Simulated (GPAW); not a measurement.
# Settings that the conductance of a Ag chain with one bond drawn out by 0.6 Å needs, part 2 of 3

How do the numerical settings move the conductance of a Ag chain with one bond drawn out by 0.6 Å?

GPAW 26.7.0; GPAW LCAO, PAW setups; Landauer transmission from Green's functions with principal layers (ASE), zero bias.

So far, transmission at the Fermi level (one spin): step 2 (the reference run) 0.927; step 3 (8 atoms, SCF mesh 1×1×4) 0.926; step 4 (lead periods between scatterer and principal layer, 10 atoms …) 0.927; step 6 (20 atoms, SCF mesh 1×1×2) 0.927.

### 8. Periods in a principal layer

A principal layer must be long enough that orbitals couple only to the neighbouring layers.

This step: GPAW LCAO, PAW setups; Landauer transmission from Green's functions with principal layers (ASE), zero bias (GPAW 26.7.0).

System of this step: Ag chain with one bond drawn out by 0.6 Å. The cell holds 12 atoms: 12 Ag. Its edges and angles: a = 9.000 Å, b = 9.000 Å, c = 32.520 Å, α = 90.0°, β = 90.0°, γ = 90.0°. Regions: left lead, 6 atoms (6 Ag); right lead, 6 atoms (6 Ag). Vacuum lies along a and b. The structure is stacked along c, and the current runs across the ab planes.

Contents of run.py:

```python
import json
import numpy as np
from ase import Atoms
from ase.transport.calculators import TransportCalculator
from gpaw import GPAW, FermiDirac
from gpaw.lcao.tools import get_lcao_hamiltonian
from scipy.linalg import eigh

# The junction with lead layers at both ends, along the third cell vector
device = Atoms(
    ['Ag', 'Ag', 'Ag', 'Ag', 'Ag', 'Ag', 'Ag', 'Ag', 'Ag', 'Ag', 'Ag', 'Ag'],
    positions=[
        [4.50000, 4.50000, 1.33000],
        [4.50000, 4.50000, 3.99000],
        [4.50000, 4.50000, 6.65000],
        [4.50000, 4.50000, 9.31000],
        [4.50000, 4.50000, 11.97000],
        [4.50000, 4.50000, 14.63000],
        [4.50000, 4.50000, 17.89000],
        [4.50000, 4.50000, 20.55000],
        [4.50000, 4.50000, 23.21000],
        [4.50000, 4.50000, 25.87000],
        [4.50000, 4.50000, 28.53000],
        [4.50000, 4.50000, 31.19000]],
    cell=[[9.0, 0.0, 0.0], [0.0, 9.0, 0.0], [0.0, 0.0, 32.52]],
    pbc=True)

# One principal layer of the lead: the first 2 atoms of the device
lead = Atoms(
    ['Ag', 'Ag'],
    positions=[
        [4.50000, 4.50000, 1.33000],
        [4.50000, 4.50000, 3.99000]],
    cell=[[9.0, 0.0, 0.0], [0.0, 9.0, 0.0], [0.0, 0.0, 5.32]],
    pbc=True)

settings = dict(mode='lcao', basis='dzp', xc='PBE', h=0.2,
                occupations=FermiDirac(0.1), maxiter=250,
                mixer=dict(beta=0.1, nmaxold=8, weight=100.0),
                convergence=dict(density=0.0001))
energies = np.arange(-2, 2 + 1e-9, 0.05)
eta = 0.0001
n1, n2 = 1, 1
# k and -k transmit alike, so half of the mesh across the current serves
mesh = [(i, j) for i in range(n1) for j in range(n2) if (i, j) <= (-i % n1, -j % n2)]
weights = np.array([1 if (i, j) == (-i % n1, -j % n2) else 2 for i, j in mesh]) / (n1 * n2)

# [... helper functions left out ...]
fermi_lead = ground_state(lead, (1, 1, 21), 'lead.txt')
fermi_device = ground_state(device, (1, 1, 3), 'device.txt')
# [... loop over the mesh left out, but for ...]
        # Shift the lead onto the potential of the device's first layer
        shift = ((H[:, 0, 0] - H0[:, 0, 0]) / S0[0, 0]).real.mean()
# [...]
kT = 8.617333e-5 * 300
bias = [0.1, 0.2, 0.5, 1.0, 1.5, 2.0]
# [... integrals and printing left out ...]
```

Run with:

```console
OMP_NUM_THREADS=1 OPENBLAS_NUM_THREADS=2 python run.py
```

The job ended after 58 s (2 threads of Intel Xeon 6975P-C (Granite Rapids), shared host; peak memory 1.2 GiB).

Numbers from this step:

| Item | Value |
| --- | --- |
| conductance | 0.8332 G₀ |
| thermopower | -9.829 μV/K |
| largest coupling past the next principal layer | 0.2033 eV |
| largest misfit of the first principal layer | 0.01129 eV |
| shift that aligns the lead | 9.75e-4 eV |
| basis functions of the junction | 324 |
| basis functions of a principal layer | 54 |
| transmission at the Fermi level (one spin) | 0.8998 |
| open channels of the lead at the Fermi level (one spin) | 2 |

One spin. Transmission, zone mean against energy, zero at the Fermi level:

```csv
energy (eV),"transmission, zone mean"
-2.00,0.900
-1.85,0.607
-1.70,0.230
-1.60,0.00164
-1.45,0.00158
-1.30,0.00153
-1.15,0.00149
-1.05,0.0531
-0.90,0.642
-0.75,0.779
-0.60,0.847
-0.50,0.870
-0.35,0.885
-0.25,0.887
-0.20,0.885
-0.05,0.644
0.00,0.900
0.05,0.892
0.20,0.878
0.35,0.874
0.50,0.882
0.60,0.895
0.75,0.926
0.90,0.969
1.00,0.997
1.05,0.995
1.15,0.474
1.30,3.9e-7
1.45,4.2e-6
1.60,0.957
1.70,0.928
1.85,0.939
2.00,0.954
```

Crossings of the lead's bands, unfolded to its shortest repeat. Open channels, zone mean against energy, zero at the Fermi level:

```csv
energy (eV),"open channels, zone mean"
-2.00,4
-1.90,4
-1.80,2
-1.70,2
-1.55,1
-1.45,1
-1.35,1
-1.25,1
-1.15,1
-1.05,2
-0.90,2
-0.80,2
-0.70,2
-0.60,2
-0.50,2
-0.40,2
-0.25,2
-0.15,2
-0.05,2
0.00,2
0.05,2
0.15,2
0.25,2
0.40,2
0.50,2
0.60,2
0.70,2
0.80,2
0.90,2
1.05,2
1.15,2
1.25,2
1.35,2
1.45,2
1.55,2
1.70,2
1.80,2
1.90,2
2.00,2
```

Not self-consistent under bias; the bias window is split evenly. The current through one cell, from the zero-bias transmission by bias:

```csv
bias (V),"current through one cell, from the zero-bias transmission (μA)"
0.100,6.43
0.200,12.9
0.500,33.2
1.000,67.3
1.500,101
2.000,130
```

The conductance, 0.833 G₀, lies 10 % below that of the base run. Couplings past the next layer reach 0.20 eV, too large to drop without error; the matrix elements of the cell's first layer differ from the bulk lead's by up to 0.011 eV. That layer keeps its own values in the calculation, and only beyond it is the lead taken as perfect.

### 9. Varying the periods in a principal layer

Changes to run.py since step 8:

```diff
@@ -27,9 +27,10 @@
 
-# One principal layer of the lead: the first 2 atoms of the device
+# One principal layer of the lead: the first 3 atoms of the device
 lead = Atoms(
-    ['Ag', 'Ag'],
+    ['Ag', 'Ag', 'Ag'],
     positions=[
         [4.50000, 4.50000, 1.33000],
-        [4.50000, 4.50000, 3.99000]],
-    cell=[[9.0, 0.0, 0.0], [0.0, 9.0, 0.0], [0.0, 0.0, 5.32]],
+        [4.50000, 4.50000, 3.99000],
+        [4.50000, 4.50000, 6.65000]],
+    cell=[[9.0, 0.0, 0.0], [0.0, 9.0, 0.0], [0.0, 0.0, 7.98]],
     pbc=True)
@@ -48,3 +49,3 @@
 # [... helper functions left out ...]
-fermi_lead = ground_state(lead, (1, 1, 21), 'lead.txt')
+fermi_lead = ground_state(lead, (1, 1, 14), 'lead.txt')
 fermi_device = ground_state(device, (1, 1, 3), 'device.txt')
```

It took 60 s on 2 threads; peak memory 1.2 GiB.

Numbers from this step:

```
conductance                                    : 1.496 G₀
largest coupling past the next principal layer : 0.02005 eV
largest misfit of the first principal layer    : 0.01632 eV
shift that aligns the lead                     : 9.74e-4 eV
basis functions of a principal layer           : 81
transmission at the Fermi level (one spin)     : 1.497
```

One spin. The transmission, zone mean by energy, zero at the Fermi level:

energy (eV), transmission, zone mean and a bar from the least value:
```
    -2.00       1.52 ##############################
    -1.85       1.32 ########################
    -1.70       0.84 #########
    -1.60       0.60 ##
    -1.45       0.59 ##
    -1.30       0.58 #
    -1.15       0.54 
    -1.05       0.95 #############
    -0.90       1.27 ######################
    -0.75       1.40 ##########################
    -0.60       1.45 ############################
    -0.50       1.47 ############################
    -0.35       1.49 #############################
    -0.20       1.50 #############################
    -0.15       1.50 #############################
    -0.05       1.50 #############################
     0.00       1.50 #############################
     0.05       1.49 #############################
     0.20       1.48 #############################
     0.35       1.47 ############################
     0.50       1.46 ############################
     0.60       1.44 ############################
     0.75       1.43 ###########################
     0.90       1.45 ############################
     1.05       1.42 ###########################
     1.15       1.44 ############################
     1.30       1.44 ###########################
     1.45       1.43 ###########################
     1.60       1.43 ###########################
     1.70       1.42 ###########################
     1.85       1.41 ###########################
     2.00       1.40 ##########################
```

Not self-consistent under bias; the bias window is split evenly. The current through one cell, from the zero-bias transmission by bias:

```csv
bias (V),"current through one cell, from the zero-bias transmission (μA)"
0.100,11.6
0.200,23.2
0.500,57.8
1.000,115
1.500,162
2.000,213
```

The conductance, 1.50 G₀, lies 61 % above that of the base run. Couplings past the next layer reach 0.020 eV, too large to drop without error; the matrix elements of the cell's first layer differ from the bulk lead's by up to 0.016 eV. That layer keeps its own values in the calculation, and only beyond it is the lead taken as perfect.

### 10. Periods in a principal layer

Changes to run.py since step 9:

```diff
@@ -27,5 +27,5 @@
 
-# One principal layer of the lead: the first 3 atoms of the device
+# One principal layer of the lead: the first 5 atoms of the device
 lead = Atoms(
-    ['Ag', 'Ag', 'Ag'],
+    ['Ag', 'Ag', 'Ag', 'Ag', 'Ag'],
     positions=[
@@ -33,4 +33,6 @@
         [4.50000, 4.50000, 3.99000],
-        [4.50000, 4.50000, 6.65000]],
-    cell=[[9.0, 0.0, 0.0], [0.0, 9.0, 0.0], [0.0, 0.0, 7.98]],
+        [4.50000, 4.50000, 6.65000],
+        [4.50000, 4.50000, 9.31000],
+        [4.50000, 4.50000, 11.97000]],
+    cell=[[9.0, 0.0, 0.0], [0.0, 9.0, 0.0], [0.0, 0.0, 13.3]],
     pbc=True)
@@ -49,3 +51,3 @@
 # [... helper functions left out ...]
-fermi_lead = ground_state(lead, (1, 1, 14), 'lead.txt')
+fermi_lead = ground_state(lead, (1, 1, 9), 'lead.txt')
 fermi_device = ground_state(device, (1, 1, 3), 'device.txt')
```

Wall time 67 s (2 threads); peak memory 1.3 GiB.

One spin. Table of transmission, zone mean by energy, zero at the Fermi level:

```csv
energy (eV),"transmission, zone mean"
-2.000,0.897
-1.800,0.481
-1.600,3.3e-5
-1.400,4.6e-8
-1.200,4.8e-8
-1.000,0.356
-0.800,0.743
-0.600,0.842
-0.400,0.889
-0.200,0.918
0.000,0.927
0.200,0.924
0.400,0.919
0.600,0.917
0.800,0.921
1.000,0.928
1.200,0.936
1.400,0.944
1.600,0.950
1.800,0.956
2.000,0.962
```

The conductance equals that of the base run to 0.2 %. Couplings past the next layer reach 1.1e-7 eV, small enough to drop; the matrix elements of the cell's first layer differ from the bulk lead's by up to 0.099 eV. That layer keeps its own values in the calculation, and only beyond it is the lead taken as perfect.

### 11. Convergence in the periods in a principal layer

This step: convergence of the conductance (GPAW 26.7.0).

Table of conductance by periods in a principal layer:

```csv
periods in a principal layer,conductance (G₀)
2.00,0.833
3.00,1.50
4.00,0.927
5.00,0.927
```

### 12. Smearing: width = 0.01

Smearing helps the SCF of a metal converge, but it blurs occupations at band edges near the Fermi level.

This step: GPAW LCAO, PAW setups; Landauer transmission from Green's functions with principal layers (ASE), zero bias (GPAW 26.7.0).

Changes to run.py since step 10:

```diff
@@ -27,5 +27,5 @@
 
-# One principal layer of the lead: the first 5 atoms of the device
+# One principal layer of the lead: the first 4 atoms of the device
 lead = Atoms(
-    ['Ag', 'Ag', 'Ag', 'Ag', 'Ag'],
+    ['Ag', 'Ag', 'Ag', 'Ag'],
     positions=[
@@ -34,5 +34,4 @@
         [4.50000, 4.50000, 6.65000],
-        [4.50000, 4.50000, 9.31000],
-        [4.50000, 4.50000, 11.97000]],
-    cell=[[9.0, 0.0, 0.0], [0.0, 9.0, 0.0], [0.0, 0.0, 13.3]],
+        [4.50000, 4.50000, 9.31000]],
+    cell=[[9.0, 0.0, 0.0], [0.0, 9.0, 0.0], [0.0, 0.0, 10.64]],
     pbc=True)
@@ -40,3 +39,3 @@
 settings = dict(mode='lcao', basis='dzp', xc='PBE', h=0.2,
-                occupations=FermiDirac(0.1), maxiter=250,
+                occupations=FermiDirac(0.01), maxiter=250,
                 mixer=dict(beta=0.1, nmaxold=8, weight=100.0),
@@ -51,3 +50,3 @@
 # [... helper functions left out ...]
-fermi_lead = ground_state(lead, (1, 1, 9), 'lead.txt')
+fermi_lead = ground_state(lead, (1, 1, 11), 'lead.txt')
 fermi_device = ground_state(device, (1, 1, 3), 'device.txt')
```

It took 72 s on 2 threads; peak memory 1.2 GiB.

This step gave:

- conductance: 0.9610 G₀
- largest coupling past the next principal layer: 3.56e-5 eV
- largest misfit of the first principal layer: 0.05297 eV
- shift that aligns the lead: 9.91e-4 eV
- basis functions of a principal layer: 108
- transmission at the Fermi level (one spin): 0.9621

One spin. The transmission, zone mean by energy, zero at the Fermi level:

```csv
energy (eV),"transmission, zone mean"
-2.00,0.898
-1.90,0.835
-1.80,0.550
-1.70,0.246
-1.55,6.3e-8
-1.45,6.5e-8
-1.35,6.7e-8
-1.25,7.1e-8
-1.15,7.1e-8
-1.05,1.00
-0.90,0.604
-0.80,0.743
-0.70,0.807
-0.60,0.834
-0.50,0.854
-0.40,0.881
-0.25,0.928
-0.15,0.950
-0.05,0.960
0.00,0.962
0.05,0.962
0.15,0.956
0.25,0.945
0.40,0.925
0.50,0.914
0.60,0.908
0.70,0.908
0.80,0.911
0.90,0.918
1.05,0.929
1.15,0.937
1.25,0.943
1.35,0.947
1.45,0.950
1.55,0.953
1.70,0.955
1.80,0.956
1.90,0.957
2.00,0.959
```

Not self-consistent under bias; the bias window is split evenly. Table of current through one cell, from the zero-bias transmission by bias:

```csv
bias (V),"current through one cell, from the zero-bias transmission (μA)"
0.100,7.44
0.200,14.9
0.500,36.9
1.000,72.1
1.500,106
2.000,135
```

The conductance, 0.961 G₀, lies 3.7 % above that of the base run.

### 13. Varying the smearing: width = 0.03

Changes to run.py since step 12:

```diff
@@ -39,3 +39,3 @@
 settings = dict(mode='lcao', basis='dzp', xc='PBE', h=0.2,
-                occupations=FermiDirac(0.01), maxiter=250,
+                occupations=FermiDirac(0.03), maxiter=250,
                 mixer=dict(beta=0.1, nmaxold=8, weight=100.0),
```

Wall time 69 s (2 threads); peak memory 1.2 GiB.

Numbers from this step:

```yaml
conductance: 0.9435 G₀
largest_misfit_of_the_first_principal_layer: 0.03829 eV
shift_that_aligns_the_lead: 6.57e-4 eV
transmission_at_the_fermi_level_one_spin: 0.9442
```

One spin. Table of transmission, zone mean by energy, zero at the Fermi level:

```csv
energy (eV),"transmission, zone mean"
-2.00,0.902
-1.85,0.745
-1.70,0.244
-1.60,0.0425
-1.45,5.3e-8
-1.30,5.6e-8
-1.15,5.6e-8
-1.05,1.00
-0.90,0.603
-0.75,0.776
-0.60,0.835
-0.50,0.859
-0.35,0.896
-0.20,0.927
-0.05,0.943
0.00,0.944
0.05,0.944
0.20,0.937
0.35,0.925
0.50,0.915
0.60,0.912
0.75,0.914
0.90,0.921
1.05,0.929
1.15,0.935
1.30,0.942
1.45,0.948
1.60,0.951
1.70,0.954
1.85,0.957
2.00,0.960
```

Not self-consistent under bias; the bias window is split evenly. Table of current through one cell, from the zero-bias transmission by bias:

```csv
bias (V),"current through one cell, from the zero-bias transmission (μA)"
0.100,7.31
0.200,14.6
0.500,36.3
1.000,71.4
1.500,105
2.000,135
```

The conductance, 0.943 G₀, lies 1.8 % above that of the base run.

### 14. Smearing: width = 0.2

Changes to run.py since step 13:

```diff
@@ -39,3 +39,3 @@
 settings = dict(mode='lcao', basis='dzp', xc='PBE', h=0.2,
-                occupations=FermiDirac(0.03), maxiter=250,
+                occupations=FermiDirac(0.2), maxiter=250,
                 mixer=dict(beta=0.1, nmaxold=8, weight=100.0),
```

Wall time 70 s (2 threads); peak memory 1.2 GiB.

The conductance, 0.917 G₀, lies 1.1 % below that of the base run.

### 15. Varying the smearing: width = 0.4

Changes to run.py since step 14:

```diff
@@ -39,3 +39,3 @@
 settings = dict(mode='lcao', basis='dzp', xc='PBE', h=0.2,
-                occupations=FermiDirac(0.2), maxiter=250,
+                occupations=FermiDirac(0.4), maxiter=250,
                 mixer=dict(beta=0.1, nmaxold=8, weight=100.0),
```

It took 69 s on 2 threads; peak memory 1.2 GiB.

One spin. Table of transmission, zone mean by energy, zero at the Fermi level:

```csv
energy (eV),"transmission, zone mean"
-2.00,0.298
-1.90,0.186
-1.80,4.0e-8
-1.70,4.1e-8
-1.55,4.2e-8
-1.45,4.4e-8
-1.35,3.9e-8
-1.25,0.0596
-1.15,0.491
-1.05,0.662
-0.90,0.777
-0.80,0.815
-0.70,0.840
-0.60,0.859
-0.50,0.873
-0.40,0.883
-0.25,0.895
-0.15,0.901
-0.05,0.906
0.00,0.908
0.05,0.910
0.15,0.913
0.25,0.916
0.40,0.921
0.50,0.923
0.60,0.926
0.70,0.928
0.80,0.931
0.90,0.933
1.05,0.937
1.15,0.940
1.25,0.943
1.35,0.946
1.45,0.949
1.55,0.953
1.70,0.958
1.80,0.961
1.90,0.965
2.00,0.968
```

The conductance, 0.908 G₀, lies 2.0 % below that of the base run.

### 16. Convergence in the smearing

This step: convergence of the conductance (GPAW 26.7.0).

Conductance against smearing:

```csv
smearing (eV),conductance (G₀)
0.010,0.961
0.030,0.943
0.100,0.927
0.200,0.917
0.400,0.908
```

### 17. Width of the vacuum box

The images of the wire across the vacuum must not overlap or polarise each other.

This step: GPAW LCAO, PAW setups; Landauer transmission from Green's functions with principal layers (ASE), zero bias (GPAW 26.7.0).

The cell differs from the one that the last finished run ended in (a 9.000 → 5.000 Å, b 9.000 → 5.000 Å).

Contents of run.py:

```python
import json
import numpy as np
from ase import Atoms
from ase.transport.calculators import TransportCalculator
from gpaw import GPAW, FermiDirac
from gpaw.lcao.tools import get_lcao_hamiltonian
from scipy.linalg import eigh

# The junction with lead layers at both ends, along the third cell vector
device = Atoms(
    ['Ag', 'Ag', 'Ag', 'Ag', 'Ag', 'Ag', 'Ag', 'Ag', 'Ag', 'Ag', 'Ag', 'Ag'],
    positions=[
        [2.50000, 2.50000, 1.33000],
        [2.50000, 2.50000, 3.99000],
        [2.50000, 2.50000, 6.65000],
        [2.50000, 2.50000, 9.31000],
        [2.50000, 2.50000, 11.97000],
        [2.50000, 2.50000, 14.63000],
        [2.50000, 2.50000, 17.89000],
        [2.50000, 2.50000, 20.55000],
        [2.50000, 2.50000, 23.21000],
        [2.50000, 2.50000, 25.87000],
        [2.50000, 2.50000, 28.53000],
        [2.50000, 2.50000, 31.19000]],
    cell=[[5.0, 0.0, 0.0], [0.0, 5.0, 0.0], [0.0, 0.0, 32.52]],
    pbc=True)

# One principal layer of the lead: the first 4 atoms of the device
lead = Atoms(
    ['Ag', 'Ag', 'Ag', 'Ag'],
    positions=[
        [2.50000, 2.50000, 1.33000],
        [2.50000, 2.50000, 3.99000],
        [2.50000, 2.50000, 6.65000],
        [2.50000, 2.50000, 9.31000]],
    cell=[[5.0, 0.0, 0.0], [0.0, 5.0, 0.0], [0.0, 0.0, 10.64]],
    pbc=True)

settings = dict(mode='lcao', basis='dzp', xc='PBE', h=0.2,
                occupations=FermiDirac(0.1), maxiter=250,
                mixer=dict(beta=0.1, nmaxold=8, weight=100.0),
                convergence=dict(density=0.0001))
energies = np.arange(-2, 2 + 1e-9, 0.05)
eta = 0.0001
n1, n2 = 1, 1
# k and -k transmit alike, so half of the mesh across the current serves
mesh = [(i, j) for i in range(n1) for j in range(n2) if (i, j) <= (-i % n1, -j % n2)]
weights = np.array([1 if (i, j) == (-i % n1, -j % n2) else 2 for i, j in mesh]) / (n1 * n2)

# [... helper functions left out ...]
fermi_lead = ground_state(lead, (1, 1, 11), 'lead.txt')
fermi_device = ground_state(device, (1, 1, 3), 'device.txt')
# [... loop over the mesh left out, but for ...]
        # Shift the lead onto the potential of the device's first layer
        shift = ((H[:, 0, 0] - H0[:, 0, 0]) / S0[0, 0]).real.mean()
# [...]
kT = 8.617333e-5 * 300
bias = [0.1, 0.2, 0.5, 1.0, 1.5, 2.0]
# [... integrals and printing left out ...]
```

Run time: 2 min. Hardware: 2 threads; peak memory 0.95 GiB.

This step gave:

- conductance: 0.9284 G₀
- largest coupling past the next principal layer: 3.04e-5 eV
- largest misfit of the first principal layer: 0.02448 eV
- shift that aligns the lead: 0.001340 eV
- transmission at the Fermi level (one spin): 0.9287

One spin. Transmission, zone mean against energy, zero at the Fermi level:

```csv
energy (eV),"transmission, zone mean"
-2.00,1.36
-1.85,0.920
-1.70,0.908
-1.60,0.864
-1.45,0.448
-1.30,0.0421
-1.15,4.6e-8
-1.10,0.793
-1.05,0.236
-0.90,0.700
-0.75,0.822
-0.60,0.870
-0.50,0.889
-0.35,0.910
-0.20,0.923
-0.05,0.929
0.00,0.929
0.05,0.928
0.20,0.924
0.35,0.920
0.50,0.916
0.60,0.916
0.75,0.918
0.90,0.923
1.05,0.929
1.15,0.933
1.30,0.938
1.45,0.943
1.60,0.948
1.70,0.951
1.85,0.955
2.00,0.960
```

Not self-consistent under bias; the bias window is split evenly. Table of current through one cell, from the zero-bias transmission by bias:

```csv
bias (V),"current through one cell, from the zero-bias transmission (μA)"
0.100,7.19
0.200,14.4
0.500,35.9
1.000,71.2
1.500,106
2.000,137
```

The conductance equals that of the base run to 0.2 %.

(Continued in part 3 of 3.)

[Logs are printed without paths, hosts, clocks, repeated set-up lines and the standing remarks that a program may print on its own settings, such as how far it seeks lower states.]

[Hosts, paths, dates, database ids (printed as entryN), source tags and the programs' standing remarks are cut or masked in the printed files.]
